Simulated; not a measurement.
# From PBE to G0W0: SnTe (puckered layers in the stacking of the orthorhombic crystal)

Wanted: the gap of SnTe (puckered layers in the stacking of the orthorhombic crystal) with a many-body correction, and the time that it takes.

Main program and level: unnamed code; PBE, then G0W0 on it, plane waves, PAW.

## (1) Starting point

The cell holds 4 atoms: 2 Sn and 2 Te. Its edges and angles: a = 4.550 Å, b = 4.370 Å, c = 33.500 Å, α = 90.0°, β = 90.0°, γ = 90.0°. Vacuum lies along c.

The start is a generated structure, not a measured one. At the settings of the band run the largest force is still 0.07 eV/Å. Spin-orbit coupling is left out unless a step names it. The Coulomb interaction is cut off across the vacuum.

## (2) Relaxing the structure

The structure is relaxed first.

This step: DFT, PBE-D3(BJ), plane waves, PAW; PAW set soft_1.

input.yaml reads:

```yaml
crystal:
  lattice:
    - [4.55, 0.0, 0.0]
    - [0.0, 4.37, 0.0]
    - [0.0, 0.0, 33.5]
  atoms:
    - { symbol: Sn, position: [0.09, 0.25, 0.4529134328] }
    - { symbol: Sn, position: [0.59, 0.75, 0.5470865672] }
    - { symbol: Te, position: [0.52, 0.75, 0.4621880597] }
    - { symbol: Te, position: [0.02, 0.25, 0.5378119403] }
  periodic: [true, true, false]
kpoints:
  mp_grid: { grid: [6, 6, 1] }
hamiltonian:
  xc: pbe
  dispersion: d3bj
  pseudopotentials: { kind: paw, paw: { folder: soft_1 } }
scf:
  occupations: { method: fermi_dirac, width: 0.02 }
relax:
  f_tol: 0.01
  max_steps: 100
  cell: {}
```

Launch:

```
$ dft run input.yaml --threads 3 --pin off --max-ram 92160MiB --backend cuda --events-out ev --progress --plain --runs-dir out --devices 1 --max-vram 13GiB
```

Numbers of over 12 decimals in the logs are rounded to 6 here.

The program printed:

```text
GPUs: using 1 of 1 available (devices: 1).
Engine: dft, x86_64-unknown-linux-gnu
Pseudopotentials: kind: paw
Pseudopotential: Sn, paw, valence charge 14, recommended cutoff 420 eV (normal), soft_1/Sn.paw
Pseudopotential: Te, paw, valence charge 16, recommended cutoff 420 eV (normal), soft_1/Te.paw
Functional definition: PBE
  parameter kappa = 0.804
  parameter beta = 0.066725
  exchange = pbe_x(kappa = kappa, mu = beta*pi^2/3)
  correlation = pbe_c(beta = beta)
device memory: the entry about to start is reckoned to put 4.7 GiB on a device that reports 26.8 GiB free (of which the cap on the GPU budget leaves the run 13.0 GiB)
GPU FFT provider: cuFFT
GPU libraries: cuBLAS 13.8.2, cuFFT 12.4.0, cuSOLVER 12.3.4
Crystal: 4 atoms, lattice volume = 666.097 Å³
Basis set: ecut = 420 eV, 13107 PW (Γ), exchange–correlation on 64×60×450 points (8 copies of the dense FFT grid, shifted against one another)
Bands: 36, of which v1, the nominal top of the filled ones, is band 30 counted from 1 (29 counted from 0)
Symmetry: 4 space group operations
Space group: Pmn21 (ITA 31), of the structure as read, at distance tolerance 8.7e-5 Å
k-points: 16 of 36 (time reversal used)
Non-local potential: Sn, projectors of the file, l = 0: 2, l = 1: 2, l = 2: 2, l = 3: 1
Non-local potential: Te, projectors of the file, l = 0: 2, l = 1: 2, l = 2: 2, l = 3: 1
PAW form: soft (Blöchl's): semilocal exchange-correlation on the pseudo side does not see the compensation charge
PAW one-centre angular grid: Sn, 590 points (default); XC on 64 Gauss nodes
PAW one-centre angular grid: Te, 590 points (default); XC on 64 Gauss nodes
Initial density: superposition of atomic densities (neutral atoms: chi_scale 0, normalization atom)
Initial wavefunctions: pseudopotential atomic-orbital guess
GPU buffer pool allocated for 216000 grid points (all kernels)
GPU transforms: local potential and band sums: pruned to the plane-wave sphere, on 32×30×225
Functional: x = pbe(κ = 0.804, μ = 0.219515), c = pbe(β = 0.066725)
iter 1 solved again at ethr=1.25e-3 eV; its pass at ethr=3.10e-3 eV (dr2=7.50e-1 eV) is discarded
SCF iter   1: F=—  HF=-26010.576184 eV  |F-HF|=—  |Δ(HF+E_count)|=         —  Δρ=7.60e-3  dr2=7.70e-1  ethr=1.25e-3  ⟨swp⟩=1.9  Hψ=4942  notcnv=0
preconditioner: auto → Resta (q_TF=auto, 1.827 Å⁻¹)  ε∞=1.7  [insulator: Δε(μ)=1.066 eV  Ē_g=7.963 eV  σ=0.020 eV  W_gap=1.00  n_scr=70 (ndim 8)  ℏωp=6.4 eV  f_vac=0.768  D(μ)=0.00/eV (n_scr^D=0)  ε∞_Penn≈1.7  vacuum switching on, ρ_ref=4.6e-3 e/Å³]
SCF iter   2: F=—  HF=-26010.420853 eV  |F-HF|=—  |Δ(HF+E_count)|=   1.55e-1  Δρ=3.82e-3  dr2=9.82e-2  ethr=1.25e-3  ⟨swp⟩=4.1  Hψ=1020  notcnv=0
SCF iter   3: F=—  HF=-26010.414816 eV  |F-HF|=—  |Δ(HF+E_count)|=   6.04e-3  Δρ=1.72e-3  dr2=2.52e-2  ethr=1.64e-4  ⟨swp⟩=4.6  Hψ=1369  notcnv=0  defer=19
SCF iter   4: F=—  HF=-26010.415076 eV  |F-HF|=—  |Δ(HF+E_count)|=   2.60e-4  Δρ=4.46e-4  dr2=2.98e-3  ethr=4.21e-5  ⟨swp⟩=5.1  Hψ=1267  notcnv=0  defer=20
SCF iter   5: F=—  HF=-26010.414593 eV  |F-HF|=—  |Δ(HF+E_count)|=   4.83e-4  Δρ=1.46e-4  dr2=1.08e-4  ethr=4.97e-6  ⟨swp⟩=3.3  Hψ=1154  notcnv=0  defer=22
SCF iter   6: F=—  HF=-26010.414512 eV  |F-HF|=—  |Δ(HF+E_count)|=   8.11e-5  Δρ=3.76e-5  dr2=9.91e-6  ethr=1.81e-7  ⟨swp⟩=3.0  Hψ=1167  notcnv=0  defer=23
SCF iter   7: F=—  HF=-26010.414818 eV  |F-HF|=—  |Δ(HF+E_count)|=   3.07e-4  Δρ=1.06e-5  dr2=6.15e-7  ethr=1.65e-8  ⟨swp⟩=2.9  Hψ=1153  notcnv=0  defer=23
SCF iter   8: F=-26010.414819 eV  HF=-26010.414819 eV  |F-HF|=2.78e-8  |Δ(HF+E_count)|=   6.54e-7  Δρ=2.75e-6  dr2=5.97e-8  ethr=1.67e-10  ⟨swp⟩=8.1  Hψ=2801  notcnv=0
SCF 1 converged in 8 iterations: F = -26010.414819 eV  dr2 = 5.97e-8
  greatest PAW one-centre occupation: 0.998 electrons in one spin orbital (limit 2), on the Te atom at site 2 (counted from 0), in its partial waves of l = 2
relax step   1: F+E_penalty+E_count = -26010.41481897 eV  Δ(F+E_penalty+E_count) = +0.000e0 eV  max|allowed force component| = 3.555e-1 eV/Å  Δτ_max = 0.0000 Å  P = +2.713 N/m  Ω = 666.097 Å³  fix = [c, alpha, beta]  reactions: c +0.000 N/m  (8 SCF iters, dr2 threshold 1.00e-7 eV, accepted)
[...]
relax step   2: F+E_penalty+E_count = -26010.55342310 eV  Δ(F+E_penalty+E_count) = -1.386e-1 eV  max|allowed force component| = 3.781e-1 eV/Å  Δτ_max = 0.1337 Å  P = +0.303 N/m  Ω = 701.552 Å³  energy of the carried Pulay correction = -7.358e-4 eV  fix = [c, alpha, beta]  reactions: c +0.000 N/m  (7 SCF iters, dr2 threshold 4.00e-7 eV, accepted)
[...]
relax step   3: F+E_penalty+E_count = -26010.62775352 eV  Δ(F+E_penalty+E_count) = -7.433e-2 eV  max|allowed force component| = 1.516e-1 eV/Å  Δτ_max = 0.1918 Å  P = -0.203 N/m  Ω = 712.892 Å³  energy of the carried Pulay correction = -9.582e-4 eV  fix = [c, alpha, beta]  reactions: c +0.000 N/m  (7 SCF iters, dr2 threshold 4.00e-7 eV, accepted)
[...]
relax step   4: F+E_penalty+E_count = -26010.63206532 eV  Δ(F+E_penalty+E_count) = -4.312e-3 eV  max|allowed force component| = 7.262e-2 eV/Å  Δτ_max = 0.0577 Å  P = +0.113 N/m  Ω = 711.002 Å³  energy of the carried Pulay correction = -9.215e-4 eV  fix = [c, alpha, beta]  reactions: c +0.000 N/m  (5 SCF iters, dr2 threshold 4.00e-7 eV, accepted)
[...]
relax step   5: F+E_penalty+E_count = -26010.63340401 eV  Δ(F+E_penalty+E_count) = -1.339e-3 eV  max|allowed force component| = 5.864e-3 eV/Å  Δτ_max = 0.0244 Å  P = +0.047 N/m  Ω = 711.540 Å³  energy of the carried Pulay correction = -9.320e-4 eV  fix = [c, alpha, beta]  reactions: c +0.000 N/m  (5 SCF iters, dr2 threshold 3.30e-7 eV, accepted)
[...]
relax step   6: F+E_penalty+E_count = -26010.63370985 eV  Δ(F+E_penalty+E_count) = -3.058e-4 eV  max|allowed force component| = 3.017e-3 eV/Å  Δτ_max = 0.0074 Å  P = +0.034 N/m  Ω = 711.200 Å³  energy of the carried Pulay correction = -9.253e-4 eV  fix = [c, alpha, beta]  reactions: c +0.000 N/m  (6 SCF iters, dr2 threshold 1.34e-8 eV, accepted)
[...]
relax step   7: F+E_penalty+E_count = -26010.63454450 eV  Δ(F+E_penalty+E_count) = -8.346e-4 eV  max|allowed force component| = 3.083e-3 eV/Å  Δτ_max = 0.0000 Å  P = +0.031 N/m  Ω = 711.200 Å³  fix = [c, alpha, beta]  reactions: c +0.000 N/m  stress off target by 3.22e-2 N/m on what of the cell is left free  SCF on the basis re-selected at this cell (its energy is not comparable with the rows above)  (7 SCF iters)
basis re-selected at this cell: Δ(F+E_penalty+E_count) = -8.346e-4 eV, ΔP = -0.002 N/m vs the last step (what re-selecting the basis moved, of the pressure what is left beyond the Pulay correction that the steps carried, after the strain that the cell walked since its last selection, with what the two solves' SCF thresholds leave and, on support functions, any second-order correction that the steps lacked; it is no measure of the basis error at this ecutwfc). The dense FFT grid was sized anew with the basis: this SCF ran on 32×32×225 points, the steps before it on 32×30×225, so part of this shift can come from that change (see relax.cell in the input reference). [rest of the remark cut]
SCF converged after 7 iterations
Free energy (F): -26010.634545 eV
Harris-Foulkes:  -26010.634544 eV  (|F-HF|=2.05e-9)
Internal energy: -26010.634545 eV  (E = F + TS)
E sigma→0 (E₀):  -26010.634545 eV
Fermi energy:    -3.786396 eV
--- Per-component energies (eV) ---
  E_band       = -1508.721723
  E_kinetic    = 674.442605
  E_local      = -106762.900325  (includes V_loc(G=0)·N_el)
  E_nonlocal   = 422.168262
  E_hartree    = 52977.439157
  E_xc         = -494.333159
  E_vxc        = -360.708195  (∫ρ·V_xc dr)
  E_paw        = -18079.536960  (= ΣΔE_a)
  E_vpaw       = -1436.603251  (= ΣTr[D̂ρ^β])
  E_aug_tail   = 0.000765  (compensation charges beyond the density's cutoff)
  E_ewald      = 45253.134595
  E_disp       = -1.049482  (pairwise vdW)
  E_smearing   = -0.000000  (= −TS)
  E_closure    = 0.000000  (closes the sum)
  Σ components = -26010.634545   (vs F -26010.634545, Δ=0.00e0)
--- Forces (eV/Å), atoms counted from 1 ---
  atom   1  Sn     0.00308313    -0.00000000     0.00245569
  atom   2  Sn     0.00308313    -0.00000000    -0.00245569
  atom   3  Te    -0.00308314     0.00000000    -0.00160237
  atom   4  Te    -0.00308314     0.00000000     0.00160237
  max |Σ_I F_I| component: 1.80e-8 eV/Å
--- 2D stress c σ (N/m, compression-positive) ---
        0.030193      -0.000000       0.000000
       -0.000000       0.032218       0.000000
        0.000000       0.000000       0.000000
  P = ½ c Tr σ = 0.0312 N/m
--- Band table (eV; the first three rows and the last of 16) ---
  k-point 0: bands = [... 26 lower, -7.0466, -5.9654, -5.9441, -5.1056, -2.8569, -1.5420 (-1.5420°), -0.9968 (-0.9968°), -0.6924 (-0.6924°), ... 2 higher]
  k-point 1: bands = [... 26 lower, -6.7310, -5.8947, -5.4051, -5.1787, -2.8843, -1.7486 (-1.7486°), -1.5305 (-1.5305°), -1.1920 (-1.1920°), ... 2 higher]
  k-point 2: bands = [... 26 lower, -6.2535, -5.6155, -5.3526, -4.6085, -3.0633, -2.7680, -2.7235, -1.9929, ... 2 higher]
  k-point 15: bands = [... 26 lower, -7.4483, -7.4483, -5.9920, -5.9920, -1.5903, -1.5903, -0.4089, -0.4089, ... 2 higher]
  ° read free of the cell's end (the report's vacuum.weakly_bound_levels)
--- Relaxed structure (6 steps of the walk, 6 accepted, 1 SCFs on fresh bases) ---
  F+E_penalty+E_count = -26010.63454450 eV   max|allowed force component| = 3.083e-3 eV/Å   (the final SCF, on the basis selected at the relaxed cell)
  cell:  # Å, volume = 711.2002 Å³
    - [4.671245, 0.0, 0.0]
    - [0.0, 4.544796, 0.0]
    - [0.0, 0.0, 33.5]
  atoms:
    - { symbol: Sn, position: [0.081130, 0.250000, 0.459188] }
    - { symbol: Sn, position: [0.581130, 0.750000, 0.540812] }
    - { symbol: Te, position: [0.528870, 0.750000, 0.453666] }
    - { symbol: Te, position: [0.028870, 0.250000, 0.546334] }
```

Elapsed: 15 s, on 1 × NVIDIA H100 80GB HBM3 (shared by 6 runs) with 3 threads of AMD EPYC 7R13 (Zen 3), shared host; peak memory 1.1 GiB.

The steps of the relaxation:

```csv
step,energy less that of the first step (eV),largest force component (eV/Å),volume (Å³)
1,0.0000,0.3555,666.10
2,-0.1386,0.3781,701.55
3,-0.2129,0.1516,712.89
4,-0.2172,0.0726,711.00
5,-0.2186,0.0059,711.54
6,-0.2189,0.0030,711.20
7*,-0.2197,0.0031,711.20
```

Relaxation steps marked * repeat the geometry before them on a plane-wave basis chosen anew for their cell, so energy and pressure can jump there.

Forces are held to the 4 operations that the run works with; a distortion that breaks them can't arise in this run.

```csv
cell as run,before,after,change
a (Å),4.550,4.671,+2.7 %
b (Å),4.370,4.545,+4.0 %
```

The atoms that moved most (Å, along periodic axes as changes of fractional coordinates times the final cell, across vacuum about the mean position):

```csv
atom,dx,dy,dz,length
Te3,0.041,0.000,-0.286,0.288
Te4,0.041,0.000,0.286,0.288
Sn1,-0.041,0.000,0.210,0.214
Sn2,-0.041,0.000,-0.210,0.214
```

Final coordinates:

```xyz
4
Lattice="4.6712 0.0000 0.0000 0.0000 4.5448 0.0000 0.0000 0.0000 33.5000" Properties=species:S:1:pos:R:3
Sn    0.3790    1.1362   15.3828
Sn    2.7146    3.4086   18.1172
Te    2.4705    3.4086   15.1978
Te    0.1349    1.1362   18.3022
```

The program's warnings for this run: band table not solved further.

## (3) Bands along the symmetry lines

Levels along a band path and on the mesh show where this functional puts the band edges.

This step: DFT, PBE, plane waves, PAW; PAW set soft_1.

The cell differs from the one that the last finished run ended in (c 33.500 → 29.400 Å).

input.yaml reads:

```yaml
crystal:
  lattice:
    - [4.6712448438, 0.0, 0.0]
    - [0.0, 4.5447962522, 0.0]
    - [0.0, 0.0, 29.4]
  atoms:
    - { symbol: Sn, position: [0.0811303308, 0.25, 0.4534961932] }
    - { symbol: Sn, position: [0.5811303308, 0.75, 0.5465038068] }
    - { symbol: Te, position: [0.5288696692, 0.75, 0.447203926] }
    - { symbol: Te, position: [0.0288696692, 0.25, 0.552796074] }
  periodic: [true, true, false]
kpoints:
  mp_grid: { grid: [4, 4, 1] }
  band_path:
    path: [[0, 0, 0], [0.5, 0, 0], [0.5, 0.5, 0], [0, 0.5, 0], [0, 0, 0]]
    npoints: 10
hamiltonian:
  xc: pbe
  pseudopotentials: { kind: paw, paw: { folder: soft_1 } }
scf:
  occupations: { method: fermi_dirac, width: 0.02 }
  n_extra_bands: 5
output:
  eigenvalues: true
  forces: true
  stress: true
  write_density: true
  write_potential: true
  elf: true
  volumetric_format: npy
```

The program printed:

```text
[...]
GPUs: using 1 of 1 available (devices: 1).
[...]
GPU FFT provider: cuFFT
GPU libraries: cuBLAS 13.8.2, cuFFT 12.4.0, cuSOLVER 12.3.4
Crystal: 4 atoms, lattice volume = 624.158 Å³
Basis set: ecut = 420 eV, 12183 PW (Γ), exchange–correlation on 64×64×400 points (8 copies of the dense FFT grid, shifted against one another)
Bands: 35, of which v1, the nominal top of the filled ones, is band 30 counted from 1 (29 counted from 0)
Symmetry: 4 space group operations
[...]
k-points: 9 of 16 (time reversal used)
[...]
GPU buffer pool allocated for 204800 grid points (all kernels)
[...]
SCF iter   8: F=-26009.612452 eV  HF=-26009.612452 eV  |F-HF|=3.50e-8  |Δ(HF+E_count)|=   1.54e-8  Δρ=2.19e-6  dr2=6.26e-8  ethr=1.67e-10  ⟨swp⟩=24.9  Hψ=3481  notcnv=0
SCF 1 converged in 8 iterations: F = -26009.612452 eV  dr2 = 6.26e-8
[...]
NSCF: frozen V_eff on 41 k-points
SCF converged after 8 iterations
Free energy (F): -26009.612452 eV
[...]
Internal energy: -26009.612452 eV  (E = F + TS)
E sigma→0 (E₀):  -26009.612452 eV
Fermi energy:    -3.836990 eV
[...]
--- Forces (eV/Å), atoms counted from 1 ---
  atom   1  Sn     0.00727760    -0.00000000     0.07115266
  atom   2  Sn     0.00727760    -0.00000000    -0.07115266
  atom   3  Te    -0.00728102     0.00000000     0.02504349
  atom   4  Te    -0.00728102     0.00000000    -0.02504349
  max |Σ_I F_I| component: 6.83e-6 eV/Å
--- 2D stress c σ (N/m, compression-positive) ---
       -0.256336      -0.000000       0.000000
       -0.000000      -0.100150      -0.000000
        0.000000       0.000000       0.000000
  P = ½ c Tr σ = -0.1782 N/m
--- Band table (eV; the first three rows and the last of 9) ---
  k-point 0: bands = [... 26 lower, -7.0386, -5.9635, -5.9399, -5.1023, -2.8502, -1.5321 (-1.5321°), -0.9848 (-0.9848°), -0.6819, ... 1 higher]
  k-point 1: bands = [... 26 lower, -6.4543, -5.7469, -5.2800, -4.9969, -2.8429, -2.4214, -2.1943, -1.4360, ... 1 higher]
  k-point 2: bands = [... 26 lower, -5.7901, -5.7901, -4.7580, -4.7580, -3.0855, -3.0855, -2.9465, -2.9465, ... 1 higher]
  k-point 8: bands = [... 26 lower, -7.4439, -7.4439, -5.9875, -5.9875, -1.5827, -1.5827, -0.4034, -0.4034, ... 1 higher]
  ° read free of the cell's end (the report's vacuum.weakly_bound_levels)
```

Wall time 13 s (1 × NVIDIA H100 80GB HBM3 (shared by 6 runs) with 3 threads); peak memory 1.2 GiB; 7.7 s of CPU time.

In the SCF lines HF is the Harris–Foulkes energy and dr2 the Hartree energy of the density residual, in eV; the loop may stop once dr2 is under the threshold and the program's other checks hold. Hψ counts applications of the Hamiltonian.

This step gave:

```yaml
filled_bands: 30
gap: 0.8477 eV
valence_top_at: k = (0.400, 0.000, 0.000)
conduction_bottom_at: k = (0.000, 0.400, 0.000)
least_direct_gap: 0.8536 eV
cell_height: 29.40 Å
thickness_between_outer_atoms: 3.104 Å
ionisation_potential_top_face: 4.207 eV
electron_affinity_top_face: 3.359 eV
```

Over mesh and path the gap is 0.848 eV, from k = (0.400, 0.000, 0.000) to k = (0.000, 0.400, 0.000). The least direct gap found is 0.854 eV, at k = (0.400, 0.000, 0.000). On the 4×4×1 mesh alone the same run gives 1.507 eV, so that mesh misses an edge of PBE: 1.507 − 0.848 = +0.659 eV.

Electronic bands along the path, in eV, zero at the top of the highest nominally filled band:

```csv
point,band 27,band 28,band 29,band 30,band 31,band 32,band 33,band 34
Γ,-2.83,-1.76,-1.73,-0.90,1.36,2.67,3.22,3.52
halfway,-2.17,-1.46,-1.13,-0.70,1.38,1.82,2.06,2.80
X,-1.51,-1.51,-0.39,-0.39,1.19,1.19,1.39,1.39
halfway,-2.41,-2.41,-1.55,-1.55,2.34,2.34,2.89,2.89
S,-3.24,-3.24,-1.78,-1.78,2.62,2.62,3.80,3.80
halfway,-2.47,-2.47,-1.61,-1.61,2.33,2.33,2.79,2.79
Y,-1.58,-1.58,-0.55,-0.55,1.12,1.12,1.26,1.26
halfway,-2.25,-1.54,-1.07,-0.79,1.36,1.79,2.01,2.77
Γ,-2.83,-1.76,-1.73,-0.90,1.36,2.67,3.22,3.52
```

ELF in the ca plane at fractional y = 0.250, with atoms of Sn and Te within 0.2 Å of it. It is the smooth field of the valence electrons, not physical close to the nuclei.

Ten even steps from '0' (0.00) to '9' (0.78), each cell a mean:
```
00000000000000002687532334675212589852100000
00000000000000000257654433577555788631000000
00000000000000000013444321257777875310000000
00000000000000000000111100024555431000000000
00000000000000000000000000001111100000000000
00000000000000000000011100000000000000000000
00000000000000000000122110001222110000000000
00000000000000000012333321135677653100000000
00000000000000000145443333468778997521000000
00000000000000001466420133587545799742000000
00000000000000013786300023685201589863100000
00000000000000014786410024774100489863100000
```
Columns run along c (16.0 Å, from fractional 0.18 to 0.72 of the cell), rows up along a (4.7 Å). Atoms in or near the plane, at fractional coordinates: Sn at (0.45, 0.08), Te at (0.55, 0.03).

Electrostatic potential energy in the ca plane at fractional y = 0.250, with atoms of Sn and Te within 0.2 Å of it. With pseudopotentials it is smooth inside the atoms' cores, unlike the true potential.

Ten even steps from '0' (-33 eV) to '9' (0 eV), each cell a mean:
```
99999999999999999998400027871153068999999999
99999999999999999999865578986201489999999999
99999999999999999999988899998777899999999999
99999999999999999999999999999999999999999999
99999999999999999999999999999999999999999999
99999999999999999999999999999999999999999999
99999999999999999999999999999999999999999999
99999999999999999999887789999999999999999999
99999999999999999998631258998766899999999999
99999999999999999997204116885100379999999999
99999999999999999986169814761274058999999999
99999999999999999986149604760599048999999999
```
Columns run along c (16.0 Å, from fractional 0.18 to 0.72 of the cell; values clipped at the 3rd and 97th percentile), rows up along a (4.7 Å). Atoms in or near the plane, at fractional coordinates: Sn at (0.45, 0.08), Te at (0.55, 0.03).

[end of part 1 of 2]

[Paths, hosts, dates, memory and timing lines, banners, echoed tables and standing remarks are left out of the program output.]

[Logs are printed without paths, hosts, clocks, repeated set-up lines and the standing remarks that a program may print on its own settings, such as how far it seeks lower states.]

[Runs of the session that timed out or met a known fault of the program may be left out.]

[Cells called generated may have been cut or substituted from an entry of the Crystallography Open Database or the Materials Project.]

[Hosts, paths, dates, database ids (printed as entryN), source tags and the programs' standing remarks are cut or masked in the printed files.]
